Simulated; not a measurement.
# YSb (model cell, started as CsCl type): following an unstable mode, part 2 of 3

Which phase does YSb (model cell, started as CsCl type) fall into along its unstable mode, and how much energy does it gain?

DFT PBE, scalar-relativistic, plane waves, PAW.

So far, highest frequency on the path or at a solved wavevector (cm⁻¹): step 2 (response at finite wavevector) 142. Also lowest frequency on the path (cm⁻¹): step 2 -80.1.

The structure was built from a prototype and need not be the compound's stable phase.

### Step 5. Energy along the mode, all amplitudes (two of the runs are shown above)

An imaginary frequency means negative curvature, so the energy should fall and then rise again as anharmonic terms take over.

This step gave:

```
depth at the lowest point sampled  : 9.087 meV/atom
largest atomic shift at that point : 0.22 Å
```

Table of energy from the parent by largest atomic shift:

```tsv
largest atomic shift (Å)	energy from the parent (meV/atom)
0.000	0
0.040	-0.705
0.080	-2.56
0.140	-6.03
0.220	-9.09
0.320	-6.33
0.450	16.2
```

Displacement at unit largest shift by atom:

```tsv
atom	x (Å)	y (Å)	z (Å)	size
Y1	0.365	0.931	0.000	1.000
Y2	-0.365	-0.931	0.000	1.000
Sb3	0.000	0.000	0.000	0.000
Sb4	0.000	0.000	0.000	0.000
```

The lowest of the steps tried is at 0.22 Å, 9.09 meV/atom below the parent; the bottom of the well need not coincide with a step.

### Step 6. Relaxing from the distorted cell

Starting from the lowest point found, all atoms and the cell are let go, so that strain and other modes of the same symmetry can join in.

input.yaml

```yaml
crystal:
  lattice:
    - [3.8018318259, 0.0, 0.0]
    - [0.0, 3.8018318259, 0.0]
    - [0.0, 0.0, 7.6036636518]
  atoms:
    - { symbol: "Y", position: [0.0211279026, 0.0538719137, 0.0] }
    - { symbol: "Y", position: [-0.0211279026, -0.0538719137, 0.5] }
    - { symbol: Sb, position: [0.5, 0.5, 0.25] }
    - { symbol: Sb, position: [0.5, 0.5, 0.75] }
kpoints:
  mp_grid: { grid: [12, 12, 6] }
hamiltonian:
  xc: pbe
scf:
  occupations: { method: methfessel_paxton, width: 0.2 }
output:
  forces: true
  stress: true
  eigenvalues: true
relax:
  adjacent_minimum: "off"
  f_tol: 0.002
  max_steps: 120
  cell: { stress_tol: 0.03 }
```

On the command line:

```console
$ dft run input.yaml --threads 4 --pin off --max-ram 7168MiB --backend cpu --events-out ev --progress --plain --runs-dir out
```

Numbers of over 12 decimals in the logs are rounded to 6 here.

Output:

```text
[...]
Crystal: 4 atoms, lattice volume = 109.903 Å³
Basis set: ecut = 420 eV, 2153 PW (Γ), exchange–correlation on 54×54×108 points (8 copies of the dense FFT grid, shifted against one another)
Bands: 32, of which v1, the nominal top of the filled ones, is band 26 counted from 1 (25 counted from 0)
Symmetry: 4 space group operations
[...]
k-points: 296 of 864
[...]
SCF iter   1: F=—  HF=-20669.683342 eV  |F-HF|=—  |Δ(HF+E_count)|=         —  Δρ=4.35e-3  dr2=4.19e-2  ethr=1.77e-3  ⟨swp⟩=6.0  Hψ=40078  notcnv=0
[...]
SCF iter   6: F=-20669.675589 eV  HF=-20669.675589 eV  |F-HF|=1.50e-8  |Δ(HF+E_count)|=   5.87e-7  S|Δr|=    0.00e0  Δρ=7.32e-6  dr2=5.65e-8  ethr=1.92e-10  ⟨swp⟩=5.5  Hψ=46874  notcnv=0
SCF 1 converged in 6 iterations: F = -20669.675589 eV  dr2 = 5.65e-8
[...]
relax step   1: F+E_penalty+E_count = -20669.67558853 eV  Δ(F+E_penalty+E_count) = +0.000e0 eV  max|allowed force component| = 2.738e-2 eV/Å  Δτ_max = 0.0000 Å  P = +0.421 GPa  Ω = 109.903 Å³  (6 SCF iters, dr2 threshold 1.00e-7 eV, accepted)
Crystal: 4 atoms, lattice volume = 111.116 Å³
Basis set: ecut = 420 eV, 2161 PW (Γ), exchange–correlation on 54×54×108 points (8 copies of the dense FFT grid, shifted against one another)
[...]
SCF iter   5: F=-20669.686287 eV  HF=-20669.686287 eV  |F-HF|=2.55e-8  |Δ(HF+E_count)|=   9.94e-8  S|Δr|=    0.00e0  Δρ=9.83e-6  dr2=1.40e-7  ethr=7.69e-10  ⟨swp⟩=7.1  Hψ=40914  notcnv=0
SCF 2 converged in 5 iterations: F = -20669.686287 eV  dr2 = 1.40e-7
relax step   2: F+E_penalty+E_count = -20669.68628732 eV  Δ(F+E_penalty+E_count) = -1.070e-2 eV  max|allowed force component| = 7.451e-2 eV/Å  Δτ_max = 0.0171 Å  P = -0.263 GPa  Ω = 111.116 Å³  energy of the carried Pulay correction = -1.469e-4 eV  (5 SCF iters, dr2 threshold 4.00e-7 eV, accepted)
Crystal: 4 atoms, lattice volume = 111.532 Å³
Basis set: ecut = 420 eV, 2183 PW (Γ), exchange–correlation on 54×54×108 points (8 copies of the dense FFT grid, shifted against one another)
[...]
SCF iter   6: F=-20669.717954 eV  HF=-20669.717954 eV  |F-HF|=4.20e-8  |Δ(HF+E_count)|=   3.62e-8  S|Δr|=    0.00e0  Δρ=9.39e-6  dr2=8.39e-8  ethr=7.69e-10  ⟨swp⟩=7.4  Hψ=41657  notcnv=0
SCF 3 converged in 6 iterations: F = -20669.717954 eV  dr2 = 8.39e-8
[...]
relax step   3: F+E_penalty+E_count = -20669.71795442 eV  Δ(F+E_penalty+E_count) = -3.167e-2 eV  max|allowed force component| = 1.171e-1 eV/Å  Δτ_max = 0.0783 Å  P = -0.505 GPa  Ω = 111.532 Å³  energy of the carried Pulay correction = -1.969e-4 eV  (6 SCF iters, dr2 threshold 4.00e-7 eV, accepted)
[... from here on, the SCF cycles and remarks between the steps are left out ...]
relax step   4: F+E_penalty+E_count = -20669.77799092 eV  Δ(F+E_penalty+E_count) = -6.004e-2 eV  max|allowed force component| = 1.116e-1 eV/Å  Δτ_max = 0.0950 Å  P = -0.880 GPa  Ω = 111.916 Å³  energy of the carried Pulay correction = -2.430e-4 eV  (6 SCF iters, dr2 threshold 4.00e-7 eV, accepted)
relax step   5: F+E_penalty+E_count = -20669.79114465 eV  Δ(F+E_penalty+E_count) = -1.315e-2 eV  max|allowed force component| = 8.546e-2 eV/Å  Δτ_max = 0.0441 Å  P = -0.026 GPa  Ω = 109.980 Å³  energy of the carried Pulay correction = -9.423e-6 eV  (6 SCF iters, dr2 threshold 4.00e-7 eV, accepted)
relax step   6: F+E_penalty+E_count = -20669.79828128 eV  Δ(F+E_penalty+E_count) = -7.137e-3 eV  max|allowed force component| = 4.577e-2 eV/Å  Δτ_max = 0.0544 Å  P = +0.377 GPa  Ω = 109.135 Å³  energy of the carried Pulay correction = +9.388e-5 eV  (5 SCF iters, dr2 threshold 4.00e-7 eV, accepted)
relax step   7: F+E_penalty+E_count = -20669.82728267 eV  Δ(F+E_penalty+E_count) = -2.900e-2 eV  max|allowed force component| = 9.358e-2 eV/Å  Δτ_max = 0.0524 Å  P = +0.591 GPa  Ω = 108.717 Å³  energy of the carried Pulay correction = +1.452e-4 eV  (6 SCF iters, dr2 threshold 4.00e-7 eV, accepted)
relax step   8: F+E_penalty+E_count = -20669.89370479 eV  Δ(F+E_penalty+E_count) = -6.642e-2 eV  max|allowed force component| = 9.051e-3 eV/Å  Δτ_max = 0.1312 Å  P = +0.774 GPa  Ω = 109.593 Å³  energy of the carried Pulay correction = +3.781e-5 eV  (6 SCF iters, dr2 threshold 4.00e-7 eV, accepted)
relax step   9: F+E_penalty+E_count = -20669.84896059 eV  Δ(F+E_penalty+E_count) = +4.474e-2 eV  max|allowed force component| = 4.292e-2 eV/Å  Δτ_max = 0.0225 Å  P = -2.866 GPa  Ω = 116.857 Å³  energy of the carried Pulay correction = -8.210e-4 eV  (6 SCF iters, dr2 threshold 4.00e-7 eV, rejected (line search))
relax step  10: F+E_penalty+E_count = -20669.91380040 eV  Δ(F+E_penalty+E_count) = -2.010e-2 eV  max|allowed force component| = 8.078e-3 eV/Å  Δτ_max = 0.0133 Å  P = +0.049 GPa  Ω = 111.239 Å³  energy of the carried Pulay correction = -1.618e-4 eV  (9 SCF iters, accepted)
relax step  11: F+E_penalty+E_count = -20669.91903430 eV  Δ(F+E_penalty+E_count) = -5.234e-3 eV  max|allowed force component| = 1.233e-2 eV/Å  Δτ_max = 0.0162 Å  P = +0.010 GPa  Ω = 111.715 Å³  energy of the carried Pulay correction = -2.188e-4 eV  (5 SCF iters, dr2 threshold 4.00e-7 eV, accepted)
relax step  12: F+E_penalty+E_count = -20669.92662147 eV  Δ(F+E_penalty+E_count) = -7.587e-3 eV  max|allowed force component| = 6.575e-2 eV/Å  Δτ_max = 0.0758 Å  P = -0.283 GPa  Ω = 112.630 Å³  energy of the carried Pulay correction = -3.280e-4 eV  (6 SCF iters, dr2 threshold 3.58e-7 eV, accepted)
relax step  13: F+E_penalty+E_count = -20669.92820990 eV  Δ(F+E_penalty+E_count) = -1.588e-3 eV  max|allowed force component| = 2.736e-2 eV/Å  Δτ_max = 0.0464 Å  P = -0.095 GPa  Ω = 112.940 Å³  energy of the carried Pulay correction = -3.649e-4 eV  (6 SCF iters, dr2 threshold 4.00e-7 eV, accepted)
relax step  14: F+E_penalty+E_count = -20669.93233328 eV  Δ(F+E_penalty+E_count) = -4.123e-3 eV  max|allowed force component| = 2.231e-2 eV/Å  Δτ_max = 0.0583 Å  P = +0.099 GPa  Ω = 113.071 Å³  energy of the carried Pulay correction = -3.803e-4 eV  (5 SCF iters, dr2 threshold 4.00e-7 eV, accepted)
relax step  15: F+E_penalty+E_count = -20669.95724418 eV  Δ(F+E_penalty+E_count) = -2.491e-2 eV  max|allowed force component| = 5.688e-2 eV/Å  Δτ_max = 0.1999 Å  P = +0.055 GPa  Ω = 114.951 Å³  energy of the carried Pulay correction = -6.009e-4 eV  (7 SCF iters, dr2 threshold 3.32e-7 eV, accepted)
relax step  16: F+E_penalty+E_count = -20670.03364107 eV  Δ(F+E_penalty+E_count) = -7.640e-2 eV  max|allowed force component| = 1.166e-1 eV/Å  Δτ_max = 0.1230 Å  P = -0.044 GPa  Ω = 116.565 Å³  energy of the carried Pulay correction = -7.874e-4 eV  (6 SCF iters, dr2 threshold 4.00e-7 eV, accepted)
relax step  17: F+E_penalty+E_count = -20670.07888390 eV  Δ(F+E_penalty+E_count) = -4.524e-2 eV  max|allowed force component| = 2.104e-1 eV/Å  Δτ_max = 0.1616 Å  P = -0.096 GPa  Ω = 117.489 Å³  energy of the carried Pulay correction = -8.931e-4 eV  (6 SCF iters, dr2 threshold 4.00e-7 eV, accepted)
relax step  18: F+E_penalty+E_count = -20669.96639198 eV  Δ(F+E_penalty+E_count) = +1.125e-1 eV  max|allowed force component| = 5.398e-1 eV/Å  Δτ_max = 0.1186 Å  P = -1.492 GPa  Ω = 117.884 Å³  energy of the carried Pulay correction = -9.380e-4 eV  (6 SCF iters, dr2 threshold 4.00e-7 eV, rejected (line search))
relax step  19: F+E_penalty+E_count = -20670.09042545 eV  Δ(F+E_penalty+E_count) = -1.154e-2 eV  max|allowed force component| = 1.099e-1 eV/Å  Δτ_max = 0.0487 Å  P = -0.421 GPa  Ω = 117.237 Å³  energy of the carried Pulay correction = -8.643e-4 eV  (10 SCF iters, accepted)
relax step  20: F+E_penalty+E_count = -20670.10162288 eV  Δ(F+E_penalty+E_count) = -1.120e-2 eV  max|allowed force component| = 6.687e-3 eV/Å  Δτ_max = 0.0298 Å  P = -0.130 GPa  Ω = 116.756 Å³  energy of the carried Pulay correction = -8.094e-4 eV  (5 SCF iters, dr2 threshold 4.00e-7 eV, accepted)
relax step  21: F+E_penalty+E_count = -20670.10173866 eV  Δ(F+E_penalty+E_count) = -1.158e-4 eV  max|allowed force component| = 2.135e-3 eV/Å  Δτ_max = 0.0016 Å  P = +0.045 GPa  Ω = 116.464 Å³  energy of the carried Pulay correction = -7.759e-4 eV  (5 SCF iters, dr2 threshold 7.33e-8 eV, accepted)
relax step  22: F+E_penalty+E_count = -20670.10179284 eV  Δ(F+E_penalty+E_count) = -5.418e-5 eV  max|allowed force component| = 2.844e-4 eV/Å  Δτ_max = 0.0005 Å  P = -0.001 GPa  Ω = 116.533 Å³  energy of the carried Pulay correction = -7.838e-4 eV  (4 SCF iters, dr2 threshold 2.54e-8 eV, accepted)
relax step  23: F+E_penalty+E_count = -20670.22899623 eV  Δ(F+E_penalty+E_count) = -1.272e-1 eV  max|allowed force component| = 1.095e-3 eV/Å  Δτ_max = 0.0000 Å  P = +1.503 GPa  Ω = 116.533 Å³  stress off target by 4.11e0 GPa  SCF on the basis re-selected at this cell (its energy is not comparable with the rows above)  (8 SCF iters)
relax step  24: F+E_penalty+E_count = -20670.32279526 eV  Δ(F+E_penalty+E_count) = -9.380e-2 eV  max|allowed force component| = 5.275e-2 eV/Å  Δτ_max = 0.0664 Å  P = +0.997 GPa  Ω = 117.993 Å³  energy of the carried Pulay correction = -1.565e-4 eV  (6 SCF iters, dr2 threshold 4.00e-7 eV, accepted)
relax step  25: F+E_penalty+E_count = -20670.38169500 eV  Δ(F+E_penalty+E_count) = -5.890e-2 eV  max|allowed force component| = 5.735e-2 eV/Å  Δτ_max = 0.0437 Å  P = +0.309 GPa  Ω = 119.297 Å³  energy of the carried Pulay correction = -2.923e-4 eV  (6 SCF iters, dr2 threshold 4.00e-7 eV, accepted)
relax step  26: F+E_penalty+E_count = -20670.40826275 eV  Δ(F+E_penalty+E_count) = -2.657e-2 eV  max|allowed force component| = 5.359e-2 eV/Å  Δτ_max = 0.0203 Å  P = -0.157 GPa  Ω = 119.594 Å³  energy of the carried Pulay correction = -3.113e-4 eV  (6 SCF iters, dr2 threshold 4.00e-7 eV, accepted)
relax step  27: F+E_penalty+E_count = -20670.41250088 eV  Δ(F+E_penalty+E_count) = -4.238e-3 eV  max|allowed force component| = 1.295e-2 eV/Å  Δτ_max = 0.0153 Å  P = -0.128 GPa  Ω = 119.245 Å³  energy of the carried Pulay correction = -2.669e-4 eV  (6 SCF iters, dr2 threshold 4.00e-7 eV, accepted)
relax step  28: F+E_penalty+E_count = -20670.41282324 eV  Δ(F+E_penalty+E_count) = -3.224e-4 eV  max|allowed force component| = 7.096e-4 eV/Å  Δτ_max = 0.0049 Å  P = +0.008 GPa  Ω = 118.974 Å³  energy of the carried Pulay correction = -2.375e-4 eV  (4 SCF iters, dr2 threshold 1.35e-7 eV, accepted)
relax step  29: F+E_penalty+E_count = -20670.41428227 eV  Δ(F+E_penalty+E_count) = -1.459e-3 eV  max|allowed force component| = 8.804e-4 eV/Å  Δτ_max = 0.0000 Å  P = +0.040 GPa  Ω = 118.974 Å³  stress off target by 9.52e-2 GPa  SCF on the basis re-selected at this cell (its energy is not comparable with the rows above)  (6 SCF iters)
relax step  30: F+E_penalty+E_count = -20670.41434940 eV  Δ(F+E_penalty+E_count) = -6.713e-5 eV  max|allowed force component| = 3.459e-5 eV/Å  Δτ_max = 0.0008 Å  P = +0.007 GPa  Ω = 119.013 Å³  energy of the carried Pulay correction = -3.791e-6 eV  (5 SCF iters, dr2 threshold 2.27e-8 eV, accepted)
relax step  31: F+E_penalty+E_count = -20670.41436576 eV  Δ(F+E_penalty+E_count) = -1.637e-5 eV  max|allowed force component| = 5.857e-4 eV/Å  Δτ_max = 0.0003 Å  P = +0.000 GPa  Ω = 119.001 Å³  energy of the carried Pulay correction = -2.161e-6 eV  (7 SCF iters, accepted)
[...]
SCF iter   3: F=-20670.414368 eV  HF=-20670.414368 eV  |F-HF|=1.27e-10  |Δ(HF+E_count)|=   5.73e-9  S|Δr|=    0.00e0  Δρ=2.21e-7  dr2=8.77e-12  ethr=1.00e-12  ⟨swp⟩=5.7  Hψ=46336  notcnv=0
SCF 32 converged in 3 iterations: F = -20670.414368 eV  dr2 = 8.77e-12
relax step  32: F+E_penalty+E_count = -20670.41436840 eV  Δ(F+E_penalty+E_count) = -2.639e-6 eV  max|allowed force component| = 5.865e-4 eV/Å  Δτ_max = 0.0000 Å  P = +0.000 GPa  Ω = 119.001 Å³  stress off target by 2.81e-3 GPa  SCF on the basis re-selected at this cell (its energy is not comparable with the rows above)  (3 SCF iters)
[...]
SCF converged after 3 iterations
[...]
Free energy (F): -20670.414368 eV
[...]
Internal energy: -20670.422449 eV  (E = F + TS)
E sigma→0 (E₀):  -20670.416389 eV
Entropy (-TS):   0.008081 eV (2.020 meV/atom)
Fermi energy:    10.581552 eV
[...]
--- Forces (eV/Å), atoms counted from 1 ---
  atom   1  Y     -0.00058649     0.00015325    -0.00000000
  atom   2  Y      0.00058649    -0.00015325     0.00000000
  atom   3  Sb     0.00000000    -0.00000000     0.00000000
  atom   4  Sb     0.00000000    -0.00000000     0.00000000
  max |Σ_I F_I| component: 1.08e-19 eV/Å
--- Stress (GPa, compression-positive) ---
        0.001581      -0.001445      -0.000000
       -0.001445       0.001106       0.000000
       -0.000000       0.000000      -0.002383
  P = ⅓ Tr σ = 0.0001 GPa (0.001 kbar)
--- Band table (eV; the first three rows and the last of 296) ---
  k-point 0: bands = [... 22 lower, 8.3444, 9.6637, 9.6651, 10.9733, 11.2441, 11.2449, 11.4542, 11.4543, ... 2 higher]
  k-point 1: bands = [... 22 lower, 8.3873, 9.4538, 9.4551, 10.4679, 11.5495, 11.5504, 11.5703, 11.5704, ... 2 higher]
  k-point 2: bands = [... 22 lower, 8.5208, 9.0802, 9.0812, 9.2244, 11.8926, 11.8928, 12.0228, 12.1268, ... 2 higher]
  k-point 295: bands = [... 22 lower, 8.2601, 8.2601, 8.5691, 8.5691, 11.0733, 11.0733, 12.7149, 12.7149, ... 2 higher]
--- Relaxed structure (29 steps of the walk, 27 accepted, 3 SCFs on fresh bases) ---
  F+E_penalty+E_count = -20670.41436840 eV   max|allowed force component| = 5.865e-4 eV/Å   (the final SCF, on the basis selected at the relaxed cell)
  cell:  # Å, volume = 119.0006 Å³
    - [4.287283, 1.148983, 0.0]
    - [1.148983, 4.287515, 0.0]
    - [0.0, 0.0, 6.974749]
  atoms:
    - { symbol: Y, position: [0.166718, 0.166650, 0.0] }
    - { symbol: Y, position: [-0.166718, -0.166650, 0.5] }
    - { symbol: Sb, position: [0.5, 0.500000, 0.25] }
    - { symbol: Sb, position: [0.5, 0.500000, 0.750000] }
```

The job ended after 9.3 min (4 threads of Arm Neoverse V1, shared host; peak memory 1.1 GiB).

Step by step (22 of 32):

```tsv
step	energy less that of the first step (eV)	largest force component (eV/Å)	pressure (GPa)	volume (Å³)
1	0.0000	0.0274	0.42	109.90
2	-0.0107	0.0745	-0.26	111.12
4	-0.1024	0.1116	-0.88	111.92
5	-0.1156	0.0855	-0.03	109.98
7	-0.1517	0.0936	0.59	108.72
8	-0.2181	0.0091	0.77	109.59
10	-0.2382	0.0081	0.05	111.24
11	-0.2434	0.0123	0.01	111.71
13	-0.2526	0.0274	-0.09	112.94
14	-0.2567	0.0223	0.10	113.07
16	-0.3581	0.1166	-0.04	116.56
17	-0.4033	0.2104	-0.10	117.49
19	-0.4148	0.1099	-0.42	117.24
20	-0.4260	0.0067	-0.13	116.76
22	-0.4262	0.0003	0.00	116.53
23*	-0.5534	0.0011	1.50	116.53
25	-0.7061	0.0573	0.31	119.30
26	-0.7327	0.0536	-0.16	119.59
28	-0.7372	0.0007	0.01	118.97
29*	-0.7387	0.0009	0.04	118.97
31	-0.7388	0.0006	0.00	119.00
32*	-0.7388	0.0006	0.00	119.00
```

Relaxation steps marked * repeat the geometry before them on a plane-wave basis chosen anew for their cell, so energy and pressure can jump there. Other such steps can lie between the rows shown. Relaxation steps 9, 18 were tried and not accepted.

Forces are held to the 4 operations that the run works with; a distortion that breaks them can't arise in this run.

```tsv
cell as run	before	after	change
a (Å)	3.802	4.439	+16.7 %
b (Å)	3.802	4.439	+16.8 %
c (Å)	7.604	6.975	-8.3 %
γ (°)	90.00	60.00	-33.3 %
volume (Å³/atom)	27.48	29.75	+8.3 %
```

The atoms that moved most (Å, as changes of fractional coordinates times the final cell):

```tsv
atom	dx	dy	dz	length
Y1	0.754	0.651	0.000	0.996
Y2	-0.754	-0.651	0.000	0.996
```

Final coordinates:

```cif
data_structure
_symmetry_space_group_name_H-M 'P 1'
_symmetry_Int_Tables_number 1
_cell_length_a 4.4386
_cell_length_b 4.4388
_cell_length_c 6.9747
_cell_angle_alpha 90.000
_cell_angle_beta 90.000
_cell_angle_gamma 59.996
_cell_volume 119.00
loop_
_atom_site_label
_atom_site_type_symbol
_atom_site_fract_x
_atom_site_fract_y
_atom_site_fract_z
_atom_site_occupancy
Y1 Y 0.16672 0.16665 0.00000 1
Y2 Y 0.83328 0.83335 0.50000 1
Sb3 Sb 0.50000 0.50000 0.25000 1
Sb4 Sb 0.50000 0.50000 0.75000 1
```

Numbers from this step:

```yaml
pressure: 1.01e-4 GPa
volume_per_atom: 29.75 Å³
```

The distorted start has space group P2_1/m; the relaxation ends in P6_3/mmc.

### Step 7. The new phase in its own primitive cell

The relaxed structure is symmetrised, reduced to its primitive cell and relaxed tightly, as its phonons need.

input.yaml, the sections that differ from step 6:

```yaml
crystal:
  lattice:
    - [4.4384834144, 0.0, 0.0]
    - [-2.2192417072, 3.8438393911, 0.0]
    - [0.0, 0.0, 6.9747486304]
  atoms:
    - { symbol: "Y", position: [0.3333333333, 0.6666666667, 0.75] }
    - { symbol: "Y", position: [0.6666666667, 0.3333333333, 0.25] }
    - { symbol: Sb, position: [0.0, 0.0, 0.0] }
    - { symbol: Sb, position: [0.0, 0.0, 0.5] }
relax:
  adjacent_minimum: "off"
  f_tol: 0.001
  max_steps: 60
  cell: { stress_tol: 0.01 }
# kpoints, hamiltonian, scf, output: as in step 6
```

Output:

```text
[...]
Crystal: 4 atoms, lattice volume = 118.995 Å³
Basis set: ecut = 420 eV, 2333 PW (Γ), exchange–correlation on 60×60×96 points (8 copies of the dense FFT grid, shifted against one another)
Bands: 32, of which v1, the nominal top of the filled ones, is band 26 counted from 1 (25 counted from 0)
Symmetry: 24 space group operations
[...]
k-points: 76 of 864
[...]
--- Relaxed structure (1 steps of the walk, 1 accepted, 1 SCFs on fresh bases) ---
[...]
cell:  # Å, volume = 118.9949 Å³
    - [4.438483, 0.0, 0.0]
    - [-2.219242, 3.843839, 0.0]
    - [0.0, 0.0, 6.9747486304]
  atoms:
    - { symbol: Y, position: [0.333333, 0.666667, 0.75] }
    - { symbol: Y, position: [0.666667, 0.333333, 0.25] }
    - { symbol: Sb, position: [0.0, 0.0, 0.0] }
    - { symbol: Sb, position: [0.0, 0.0, 0.5] }
[key lines of the parts left out:]
SCF converged after 6 iterations
Free energy (F): -20670.414368 eV
Fermi energy:    10.582094 eV
P = ⅓ Tr σ = 0.0031 GPa (0.031 kbar)
```

Wall time 10 s (4 threads); peak memory 0.58 GiB.

Little changed from the start: no atom moved by 0.005 Å and no cell edge by 0.1 %.

Numbers from this step:

* pressure: 0.003077 GPa

The forces vanish by symmetry and the pressure is 0.003 GPa, within the tolerances set. The cell now holds 29.75 Å³/atom.

(Continued in part 3 of 3.)

[Logs are printed without paths, hosts, clocks, repeated set-up lines and the standing remarks that a program may print on its own settings, such as how far it seeks lower states.]

[Hosts, paths, dates, database ids (printed as entryN), source tags and the programs' standing remarks are cut or masked in the printed files.]
